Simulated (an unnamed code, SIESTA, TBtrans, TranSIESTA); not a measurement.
# Green-function transport: Os chain with two N atoms in line (relaxed at zero bias, lead layers held)

Aim: how much does the transmission of Os chain with two N atoms in line (relaxed at zero bias, lead layers held) hang on the level of theory? The current runs along the third cell vector; the first and last atoms are layers of the leads.

Main program and level: SIESTA 5.4.2, the unnamed code, TranSIESTA 5.4.2 and TBtrans 5.4.2; PBE, numerical atomic orbitals (DZP), PseudoDojo norm-conserving files converted to PSML; other levels are named step by step, in the first sound run; inputs show where later runs differ.

### Step 1. Starting point

The cell holds 14 atoms: 12 Os and 2 N. Its edges and angles: a = 9.000 Å, b = 9.000 Å, c = 29.849 Å, α = 90.0°, β = 90.0°, γ = 90.0°. Regions: left electrode layer, 4 atoms (4 Os); scattering region, 6 atoms (4 Os and 2 N); right electrode layer, 4 atoms (4 Os). Vacuum lies along a and b. The structure's axis is c.

### Step 2. Relaxation with the leads held

The cell was put together by a script, and a conductance hangs on how the channel binds, so the channel relaxes first, in a cell of fixed length. The input lists the atoms that are held; the electrode layers are among them, since they must match the electrode run.

RELAX.fdf reads:

```
SystemLabel RELAX
NumberOfAtoms 14
NumberOfSpecies 2
%block ChemicalSpeciesLabel
  1 76 Os
  2 7 N
%endblock ChemicalSpeciesLabel
LatticeConstant 1.0 Ang
%block LatticeVectors
  9.000000 0.000000 0.000000
  0.000000 9.000000 0.000000
  0.000000 0.000000 29.848800
%endblock LatticeVectors
AtomicCoordinatesFormat Ang
%block AtomicCoordinatesAndAtomicSpecies
  4.500000 4.500000 1.140000 1
  4.500000 4.500000 3.420000 1
  4.500000 4.500000 5.700000 1
  4.500000 4.500000 7.980000 1
  4.500000 4.500000 10.260000 1
  4.500000 4.500000 12.540000 1
  4.500000 4.500000 14.264400 2
  4.500000 4.500000 15.584400 2
  4.500000 4.500000 17.308800 1
  4.500000 4.500000 19.588800 1
  4.500000 4.500000 21.868800 1
  4.500000 4.500000 24.148800 1
  4.500000 4.500000 26.428800 1
  4.500000 4.500000 28.708800 1
%endblock AtomicCoordinatesAndAtomicSpecies
XC.Functional GGA
XC.Authors PBE
PAO.BasisSize DZP
PAO.EnergyShift 0.01 Ry
PAO.SplitNorm 0.15
Mesh.Cutoff 300 Ry
ElectronicTemperature 800 K
Spin non-polarized
MaxSCFIterations 100
SCF.MustConverge false
SCF.DM.Tolerance 0.0002
SCF.H.Tolerance 0.002 eV
SCF.Mixer.Method Pulay
SCF.Mixer.Weight 0.1
SCF.Mixer.History 10
WriteMullikenPop 1
%block kgrid.MonkhorstPack
  1 0 0 0.0
  0 1 0 0.0
  0 0 4 0.0
%endblock kgrid.MonkhorstPack
MD.TypeOfRun Broyden
MD.Steps 40
MD.MaxForceTol 0.05 eV/Ang
MD.MaxDispl 0.15 Ang
Geometry.Must.Converge false
WriteForces true
WriteMDXmol true
%block Geometry.Constraints
  atom [1 -- 4]
  atom [11 -- 14]
%endblock Geometry.Constraints
```

Command:

```bash
$ OMP_NUM_THREADS=1 mpirun -n 4 siesta RELAX.fdf > relax.out
```

Numbers of over 12 decimals in the logs are rounded to 6 here.

What it wrote:

```text
[set-up: chosen lines alone; mixer, timer, moment and ruler lines and repeats of a warning are left out throughout]
                           *  WELCOME TO SIESTA  *
reinit: Reading from file RELAX.fdf
reinit: System Label: RELAX
Semicore shell(s) with  8 electrons included in the valence for Os
%block PAO.Basis                 # Define Basis set
# WARNING: This information might be incomplete!
Os                    5                    # Species label, number of l-shells
 n=5   0   1                         # n, l, Nzeta
   2.625
   1.000
 n=6   0   2                         # n, l, Nzeta
   6.445      4.724
   1.000      1.000
 n=5   1   1                         # n, l, Nzeta
   3.094
   1.000
 n=6   1   1                         # n, l, Nzeta
   6.445
   1.000
 n=5   2   2                         # n, l, Nzeta
   5.057      3.452
   1.000      1.000
N                     2                    # Species label, number of l-shells
 n=2   0   2                         # n, l, Nzeta
   3.944      2.617
   1.000      1.000
 n=2   1   2 P   1                   # n, l, Nzeta, Polarization, NzetaPol
   4.781      3.167
   1.000      1.000
%endblock PAO.Basis
siesta: System type = chain
initatomlists: Number of atoms, orbitals, and projectors:     14   254   400
redata: Spin configuration                          = none
redata: Mesh Cutoff                                 =   300.0000 Ry
redata: Max. number of SCF Iter                     =      100
Total number of electrons:   202.000000
siesta: k-grid: Number of k-points = 3
  [ 1 -- 4 ]
  [ 11 -- 14 ]
                        Begin Broyden opt. move =      0
Attempting to read DM from file... Failed...
InitMesh: MESH = 96 x 96 x 320 = 2949120
InitMesh: Mesh cutoff (required, used) =   300.000   314.456 Ry
[...]
iscf     Eharris(eV)        E_KS(eV)     FreeEng(eV)     dDmax    Ef(eV) dHmax(eV)
   scf:    1   -33393.093006   -33485.258153   -33485.707255  1.133243 -2.440396 20.227634
   scf:    2   -32561.650870   -33219.000333   -33219.493033  1.726701 -2.999376 72.949877
   scf:    3   -33057.590337   -33443.353072   -33443.885122  1.796479 -3.044748 36.862744
   scf:    4   -33480.563673   -33500.503776   -33500.941073  0.697629 -3.281459 13.396396
   scf:    5   -33486.269907   -33509.860273   -33510.458913  0.573076 -3.753363 12.542837
   scf:    6   -33507.957886   -33513.929016   -33514.573860  0.216629 -3.866076  5.968557
   scf:    7   -33498.472967   -33510.878066   -33511.487898  0.291168 -4.268082  8.394595
   scf:    8   -33518.667968   -33516.124685   -33516.753939  0.167657 -4.311022  3.840396
   scf:    9   -33518.168497   -33517.385361   -33518.010620  0.056933 -4.317144  3.007723
   scf:   10   -33518.893897   -33518.818181   -33519.432164  0.084518 -4.304116  0.212538
   scf:   11   -33516.711943   -33518.131826   -33518.748399  0.084368 -4.245945  2.630830
   scf:   12   -33518.951151   -33518.819364   -33519.439292  0.050506 -4.260815  0.290873
[... 192 or more further cycles, with the geometry moves between them ...]
   scf:   11   -33519.667255   -33519.667255   -33520.278486  0.000098 -4.192123  0.003119
   scf:   12   -33519.667296   -33519.667276   -33520.278487  0.000070 -4.192123  0.000951
SCF Convergence by DM+H criterion
max |DM_out - DM_in|         :     0.0000696836
max |H_out - H_in|      (eV) :     0.0009507953
SCF cycle converged after 12 iterations
[...]
siesta: E_KS(eV) =           -33519.6673
[...]
Max    0.092485    constrained
[...]
Begin Broyden opt. move =      9
[...]
InitMesh: MESH = 96 x 96 x 320 = 2949120
InitMesh: Mesh cutoff (required, used) =   300.000   314.456 Ry
[...]
iscf     Eharris(eV)        E_KS(eV)     FreeEng(eV)     dDmax    Ef(eV) dHmax(eV)
   scf:    1   -33519.664184   -33519.664988   -33520.276424  0.002854 -4.192362  0.193086
   scf:    2   -33468.027109   -33502.520559   -33503.114645  0.287591 -4.196305 16.690542
   scf:    3   -33519.566396   -33519.665992   -33520.277284  0.285564 -4.191922  0.153806
   scf:    4   -33519.664080   -33519.665882   -33520.277267  0.003266 -4.191815  0.162922
   scf:    5   -33519.666111   -33519.666622   -33520.278038  0.002219 -4.191783  0.082261
   scf:    6   -33519.667032   -33519.667113   -33520.278501  0.001638 -4.191787  0.027087
   scf:    7   -33519.667179   -33519.667165   -33520.278531  0.000713 -4.191774  0.005602
   scf:    8   -33519.667178   -33519.667174   -33520.278532  0.000251 -4.191770  0.005624
   scf:    9   -33519.667180   -33519.667178   -33520.278533  0.000160 -4.191768  0.002505
   scf:   10   -33519.667173   -33519.667176   -33520.278533  0.000045 -4.191767  0.001794
SCF Convergence by DM+H criterion
max |DM_out - DM_in|         :     0.0000447486
max |H_out - H_in|      (eV) :     0.0017941766
SCF cycle converged after 10 iterations
[...]
siesta: E_KS(eV) =           -33519.6672
[...]
Max    0.041928    constrained
[...]
outcoor: Relaxed atomic coordinates (Ang):
[...]
siesta: Final energy (eV):
siesta:  Band Struct. =   -6463.472752
siesta:       Kinetic =    9588.766493
siesta:       Hartree =   24798.016342
siesta:         Edftu =       0.000000
siesta:       Eso     =       0.000000
siesta:    Ext. field =       0.000000
siesta:         Exch. =   -6447.417002
siesta:         Corr. =    -423.489203
siesta:     Bulk bias =       0.000000
siesta:   Exch.-corr. =   -6870.906206
siesta:  Ion-electron =  -60879.242554
siesta:       Ion-ion =    -156.301251
siesta:       Ekinion =       0.000000
siesta: D3 dispersion =       0.000000
siesta:         Total =  -33519.667176
siesta:         Fermi =      -4.191767
siesta: Atomic forces (eV/Ang):
siesta:      1   -0.000000    0.000000    0.556274
siesta:      2   -0.000000   -0.000000   -0.239414
siesta:      3    0.000000    0.000000   -0.520420
siesta:      4    0.000000   -0.000000   -0.227568
siesta:      5    0.000000   -0.000000   -0.000723
siesta:      6    0.000000    0.000000   -0.001157
siesta:      7   -0.000000   -0.000000    0.041360
siesta:      8   -0.000000    0.000000   -0.041928
siesta:      9   -0.000000   -0.000000    0.001162
siesta:     10    0.000000    0.000000    0.001601
siesta:     11   -0.000000   -0.000000    0.227080
siesta:     12    0.000000    0.000000    0.519766
siesta:     13   -0.000000   -0.000000    0.239676
siesta:     14   -0.000000   -0.000000   -0.555724
siesta: ----------------------------------------
siesta:    Tot    0.000000   -0.000000   -0.000015
[...]
WARNING: BASIS_ENTHALPY and BASIS_HARRIS_ENTHALPY files are deprecated. They will be removed in future releases.
[...]
Mulliken Atomic Populations:
Atom #   charge [q] valence [e]  Species
     1    -0.005639   16.005639  Os
     2     0.013059   15.986941  Os
     3    -0.009455   16.009455  Os
     4    -0.003907   16.003907  Os
     5    -0.027362   16.027362  Os
     6     0.157754   15.842246  Os
     7    -0.124396    5.124396  N
     8    -0.124396    5.124396  N
     9     0.157677   15.842323  Os
    10    -0.027330   16.027330  Os
    11    -0.003837   16.003837  Os
    12    -0.009508   16.009508  Os
    13     0.012984   15.987016  Os
    14    -0.005643   16.005643  Os
--------------------
 Total     0.000000
[...]
Job completed
Job completed
```

Step by step:

```
step  energy less that of the first step (eV)
   1                                   0.0000
   2                                   1.3676
   3                                  -0.6361
   4                                  -0.7772
   5                                  -0.8343
   6                                  -0.8345
   7                                  -0.8361
   8                                  -0.8362
   9                                  -0.8362
```

The atoms that moved most (Å):

| atom | dx | dy | dz | length |
| --- | --- | --- | --- | --- |
| Os9 | 0.000 | 0.000 | 0.099 | 0.099 |
| Os6 | 0.000 | 0.000 | -0.099 | 0.099 |
| N7 | 0.000 | 0.000 | 0.059 | 0.059 |
| N8 | 0.000 | 0.000 | -0.059 | 0.059 |
| Os5 | 0.000 | 0.000 | -0.052 | 0.052 |
| Os10 | 0.000 | 0.000 | 0.052 | 0.052 |

This step gave:

```
free energy                            : -33520.2785 eV
Fermi energy                           : -4.192 eV
orbitals                               : 254
largest force component on a free atom : 0.04193 eV/Å
geometry steps                         : 10
```

The path lists 9 of the run's 10 geometries; the energy of the last one is missing from the table. From the first geometry to the last the energy changes by -0.836 eV.

### Step 3. The same cell by plane waves

This step: PBE, plane waves with PAW; transmission by layers (unnamed code).

Plane waves have no basis tied to the atoms, so this run checks the orbital bases from outside. It uses PAW potentials and a periodic cell whose end atoms stand for the leads. Level: PBE, plane waves with PAW; transmission by layers.

input.yaml reads:

```yaml
crystal:
  lattice:
    - [9.0, 0.0, 0.0]
    - [0.0, 9.0, 0.0]
    - [0.0, 0.0, 29.8488]
  atoms:
    - { symbol: Os, position: [0.5000000001, 0.5000000001, 0.0381924902] }
    - { symbol: Os, position: [0.5000000001, 0.5000000001, 0.1145774705] }
    - { symbol: Os, position: [0.5000000001, 0.5000000001, 0.1909624508] }
    - { symbol: Os, position: [0.5000000001, 0.5000000001, 0.2673474311] }
    - { symbol: Os, position: [0.5000000001, 0.5000000004, 0.3420006923] }
    - { symbol: Os, position: [0.4999999995, 0.4999999998, 0.4168132454] }
    - { symbol: "N", position: [0.5000000006, 0.5000000003, 0.4798700258] }
    - { symbol: "N", position: [0.5, 0.5, 0.5201304564] }
    - { symbol: Os, position: [0.5000000001, 0.5000000002, 0.5831869799] }
    - { symbol: Os, position: [0.5000000002, 0.5000000003, 0.6579992259] }
    - { symbol: Os, position: [0.5000000001, 0.5000000001, 0.7326525691] }
    - { symbol: Os, position: [0.5000000001, 0.5000000001, 0.8090375494] }
    - { symbol: Os, position: [0.5000000001, 0.5000000001, 0.8854225297] }
    - { symbol: Os, position: [0.5000000001, 0.5000000001, 0.96180751] }
kpoints:
  mp_grid: { grid: [1, 1, 3] }
hamiltonian:
  xc: pbe
scf:
  occupations: { method: fermi_dirac, width: 0.05 }
output:
  transmission:
    leads: [[0, 1]]
    e_range: [-2.0, 2.0]
    de: 0.05
    kmesh: [1, 1]
    reduced_basis: true
  write_potential: true
  write_density: true
  volumetric_format: npy
```

Command:

```bash
$ dft run input.yaml --threads 4 --pin off --max-ram 7168MiB --backend cpu --events-out ev --progress --plain --runs-dir out
```

What it wrote:

```text
Warning: the atoms were moved onto the symmetric positions of the space group found under crystal.symmetry.tolerance 1.0e-5 (fractional; no operation is sought that the atoms, as they stand in a round, miss by more than twice it, and no atom is moved by as much as it), and the run uses the moved positions. Before a round's move an operation carried an atom to 1.17e-5 Å from where it should land, the largest such dist [...]
Engine: dft, aarch64-unknown-linux-gnu
Pseudopotentials: kind: paw
Pseudopotential: Os, paw, valence charge 16, recommended cutoff 420 eV (normal), Os.paw
Pseudopotential: N, paw, valence charge 5, recommended cutoff 420 eV (normal), N.paw
Functional definition: PBE
  parameter kappa = 0.804
  parameter beta = 0.066725
  exchange = pbe_x(kappa = kappa, mu = beta*pi^2/3)
  correlation = pbe_c(beta = beta)
Crystal: 14 atoms, lattice volume = 2417.753 Å³
Basis set: ecut = 420 eV, 47231 PW (Γ)
Bands: 122, of which v1, the nominal top of the filled ones, is band 101 counted from 1 (100 counted from 0)
Symmetry: 16 space group operations
Space group: P4/mmm (ITA 123), of the structure as read, at distance tolerance 1.3e-4 Å
k-points: 2 of 3
Non-local potential: Os, projectors of the file, l = 0: 3, l = 1: 2, l = 2: 2, l = 3: 1
Non-local potential: N, projectors of the file, l = 0: 2, l = 1: 2, l = 2: 1
PAW form: soft (Blöchl's): semilocal exchange-correlation on the pseudo side does not see the compensation charge
PAW one-centre angular grid: Os, 590 points (default); XC on 64 Gauss nodes
PAW one-centre angular grid: N, 110 points (default); XC on 64 Gauss nodes
Initial density: superposition of atomic densities (neutral atoms: chi_scale 0, normalization atom), corrected by the library's trained network
Initial wavefunctions: pseudopotential atomic-orbital guess
Functional: x = pbe(κ = 0.804, μ = 0.219515), c = pbe(β = 0.066725)
SCF iter   1: F=—  HF=-137322.220003 eV  |F-HF|=—  |Δ(HF+E_count)|=         —  Δρ=1.22e-2  dr2=9.20e0  ethr=1.77e-3  ⟨swp⟩=6.5  Hψ=935  notcnv=0
preconditioner: auto → LDOS  [metal: Δε(μ)=0.053 eV  Ē_g=3.478 eV  σ=0.050 eV  W_gap=0.25  n_scr=252 (ndim 8)  ℏωp=7.7 eV  f_vac=0.759  D(μ)=37.26/eV (n_scr^D=202)  β→1.0]
SCF iter   2: F=—  HF=-137322.029926 eV  |F-HF|=—  |Δ(HF+E_count)|=   1.90e-1  Δρ=8.09e-3  dr2=3.51e0  ethr=1.77e-3  ⟨swp⟩=3.0  Hψ=424  notcnv=0  defer=2
SCF iter   3: F=—  HF=-137321.814777 eV  |F-HF|=—  |Δ(HF+E_count)|=   2.15e-1  Δρ=3.22e-3  dr2=5.09e-1  ethr=1.74e-3  ⟨swp⟩=2.0  Hψ=378  notcnv=0  defer=2
SCF iter   4: F=—  HF=-137321.789462 eV  |F-HF|=—  |Δ(HF+E_count)|=   2.53e-2  Δρ=1.11e-3  dr2=6.97e-2  ethr=2.52e-4  ⟨swp⟩=2.0  Hψ=284  notcnv=0  defer=2
SCF iter   5: F=—  HF=-137321.787215 eV  |F-HF|=—  |Δ(HF+E_count)|=   2.25e-3  Δρ=4.52e-4  dr2=9.13e-3  ethr=3.45e-5  ⟨swp⟩=2.0  Hψ=244  notcnv=0  defer=2
SCF iter   6: F=—  HF=-137321.788330 eV  |F-HF|=—  |Δ(HF+E_count)|=   1.12e-3  Δρ=1.79e-4  dr2=1.59e-3  ethr=4.52e-6  ⟨swp⟩=1.5  Hψ=244  notcnv=0  defer=2
SCF iter   7: F=—  HF=-137321.788558 eV  |F-HF|=—  |Δ(HF+E_count)|=   2.27e-4  Δρ=7.72e-5  dr2=3.26e-4  ethr=7.88e-7  ⟨swp⟩=2.0  Hψ=299  notcnv=0  defer=2
SCF iter   8: F=—  HF=-137321.788625 eV  |F-HF|=—  |Δ(HF+E_count)|=   6.68e-5  Δρ=3.41e-5  dr2=1.54e-4  ethr=1.61e-7  ⟨swp⟩=2.0  Hψ=315  notcnv=0  defer=2
SCF iter   9: F=—  HF=-137321.788613 eV  |F-HF|=—  |Δ(HF+E_count)|=   1.17e-5  Δρ=2.13e-5  dr2=4.40e-5  ethr=7.61e-8  ⟨swp⟩=1.0  Hψ=242  notcnv=0  defer=2
SCF iter  10: F=—  HF=-137321.788767 eV  |F-HF|=—  |Δ(HF+E_count)|=   1.55e-4  Δρ=5.36e-6  dr2=2.10e-6  ethr=2.18e-8  ⟨swp⟩=1.5  Hψ=243  notcnv=0  defer=2
SCF iter  11: F=—  HF=-137321.788768 eV  |F-HF|=—  |Δ(HF+E_count)|=   8.67e-7  Δρ=1.65e-6  dr2=1.53e-7  ethr=1.04e-9  ⟨swp⟩=2.0  Hψ=349  notcnv=0  defer=2
SCF iter  12: F=-137321.788768 eV  HF=-137321.788768 eV  |F-HF|=4.23e-8  |Δ(HF+E_count)|=   1.52e-8  Δρ=9.79e-7  dr2=6.79e-8  ethr=4.95e-11  ⟨swp⟩=11.5  Hψ=609  notcnv=0
SCF 1 converged in 12 iterations: F = -137321.788768 eV  dr2 = 6.79e-8
  greatest PAW one-centre occupation: 1.000 electrons in one spin orbital (limit 2), on the Os atom at site 9 (counted from 0), in its partial waves of l = 0
transmission: 37 of 222 steps passed
transmission: 74 of 222 steps passed
[...]
transmission: 222 of 222 steps passed
WARN: The output density's exchange-correlation potential varies sharply where the density is thin. Do not read a vacuum level from v_tot or v_xc, or from such a field of the output density. On a cell that repeats whose density bears no net charge and no dipole along the vacuum's axis use v_es (v_loc + v_h of the components); under efield.dipole_correction with no amplitude use v_es + v_field, which holds any externa [...]
SCF converged after 12 iterations
Free energy (F): -137321.788768 eV
Harris-Foulkes:  -137321.788768 eV  (|F-HF|=4.23e-8)
Internal energy: -137321.476493 eV  (E = F + TS)
E sigma→0 (E₀):  -137321.632631 eV
Entropy (-TS):   -0.312276 eV (-22.305 meV/atom)
Fermi energy:    -3.078805 eV
--- Per-component energies (eV) ---
  E_band       = -6229.146717
  E_kinetic    = 6985.075613
  E_local      = -57043.831972  (includes V_loc(G=0)·N_el)
  E_nonlocal   = 90.996524
  E_hartree    = 24888.488750
  E_xc         = -3261.483456
  E_vxc        = -3478.163589  (∫ρ·V_xc dr)
  E_paw        = -108401.566743  (= ΣΔE_a)
  E_vpaw       = -2560.207575  (= ΣTr[D̂ρ^β])
  E_aug_tail   = -0.000652  (compensation charges beyond the density's cutoff)
  E_ewald      = -579.154557
  E_smearing   = -0.312276  (= −TS)
  E_closure    = -0.000000  (closes the sum)
  Σ components = -137321.788768   (vs F -137321.788768, Δ=0.00e0)
--- Band table (eV) ---
  k-point 0: bands = [... 97 lower, -3.2756, -3.2693, -3.0938, -3.0934, -2.9258, -2.9256, -2.8323, -2.7870, ... 17 higher]
  k-point 1: bands = [... 97 lower, -3.2781, -3.2727, -3.0989, -3.0989, -3.0910, -3.0907, -2.9279, -2.9277, ... 17 higher]
--- Transmission ---
  basis      : 717 plane waves across, 37 finite elements along
  points     : 1, standing for a mesh of 1 x 1
  energies   : 81 from -2.000000 to 2.000000 eV about the Fermi level, 0.050000 eV apart; the leads are filled to 0.000000 eV, and channels, transmission and decay are at 0.000000 eV
  crystal 0  : Os1, at the sites [0, 1], period 2.2800 Å, over 18.24 Å; its Hamiltonian steps by up to 26.5 meV: too much for a lead, lay more layers or, if its atoms are ordered, name the step of that order
    offset         : up to 0.0000 Å between an atom of the period and one for which it stands
    channels       : 6.000000e0 a spin
    conductance    : none, the energies end too early or step too widely for 300 K: set another output.transmission.e_range or a lower de, or, where they end at an eighth of basis.ecutwfc, a higher one
  junction   : crystal 0 to crystal 0, 0.70 to 28.27 Å
    transmission   : 1.965253e0 a spin
    error estimate : 4.200632e-4 a spin from the reduction of the transverse basis, at the most 5.582145e-4 at 0.100000 eV
    conductance    : none, the energies end too early or step too widely for 300 K: set another output.transmission.e_range or a lower de, or, where they end at an eighth of basis.ecutwfc, a higher one
```

It took 66 s on 4 threads; peak memory 3 GiB.

Numbers from this step:

| Quantity | Value |
| --- | --- |
| free energy | -137321.7888 eV |
| transmission at the Fermi level | 1.965 |

One spin. Table of transmission by energy, zero at the Fermi level:

```csv
energy (eV),transmission
-2.00,1.62
-1.85,1.68
-1.70,1.70
-1.60,1.69
-1.45,1.67
-1.30,1.67
-1.15,1.67
-1.05,1.69
-0.90,1.72
-0.75,1.77
-0.60,1.82
-0.50,1.85
-0.35,1.90
-0.20,1.93
-0.05,1.96
0.00,1.97
0.05,1.97
0.20,1.98
0.35,2.00
0.50,2.01
0.60,2.02
0.75,2.04
0.90,2.05
1.05,2.06
1.15,2.06
1.30,2.04
1.45,2.00
1.60,1.96
1.70,1.93
1.85,1.87
2.00,1.80
```

One spin. Open channels of the lead against energy, zero at the Fermi level:

| energy (eV) | open channels of the lead |
| --- | --- |
| -2.00 | 4 |
| -1.85 | 4 |
| -1.70 | 4 |
| -1.60 | 4 |
| -1.45 | 4 |
| -1.30 | 6 |
| -1.15 | 6 |
| -1.05 | 6 |
| -0.90 | 6 |
| -0.75 | 6 |
| -0.60 | 6 |
| -0.50 | 6 |
| -0.35 | 6 |
| -0.20 | 6 |
| -0.05 | 6 |
| 0.00 | 6 |
| 0.05 | 6 |
| 0.20 | 6 |
| 0.35 | 6 |
| 0.50 | 4 |
| 0.60 | 4 |
| 0.75 | 4 |
| 0.90 | 4 |
| 1.05 | 4 |
| 1.15 | 4 |
| 1.30 | 4 |
| 1.45 | 3 |
| 1.60 | 3 |
| 1.70 | 3 |
| 1.85 | 3 |
| 2.00 | 3 |

The transmission at the Fermi level is 1.97.

At the Fermi level the transmission is 1.97.

(Continued in part 2 of 4.)

[Logs are printed without paths, hosts, clocks, repeated set-up lines and the standing remarks that a program may print on its own settings, such as how far it seeks lower states.]

[Hosts, paths, dates, database ids (printed as entryN), source tags and the programs' standing remarks are cut or masked in the printed files.]

[The hand estimate by Mott's formula is printed only where it lies within 25 % of the full integral.]
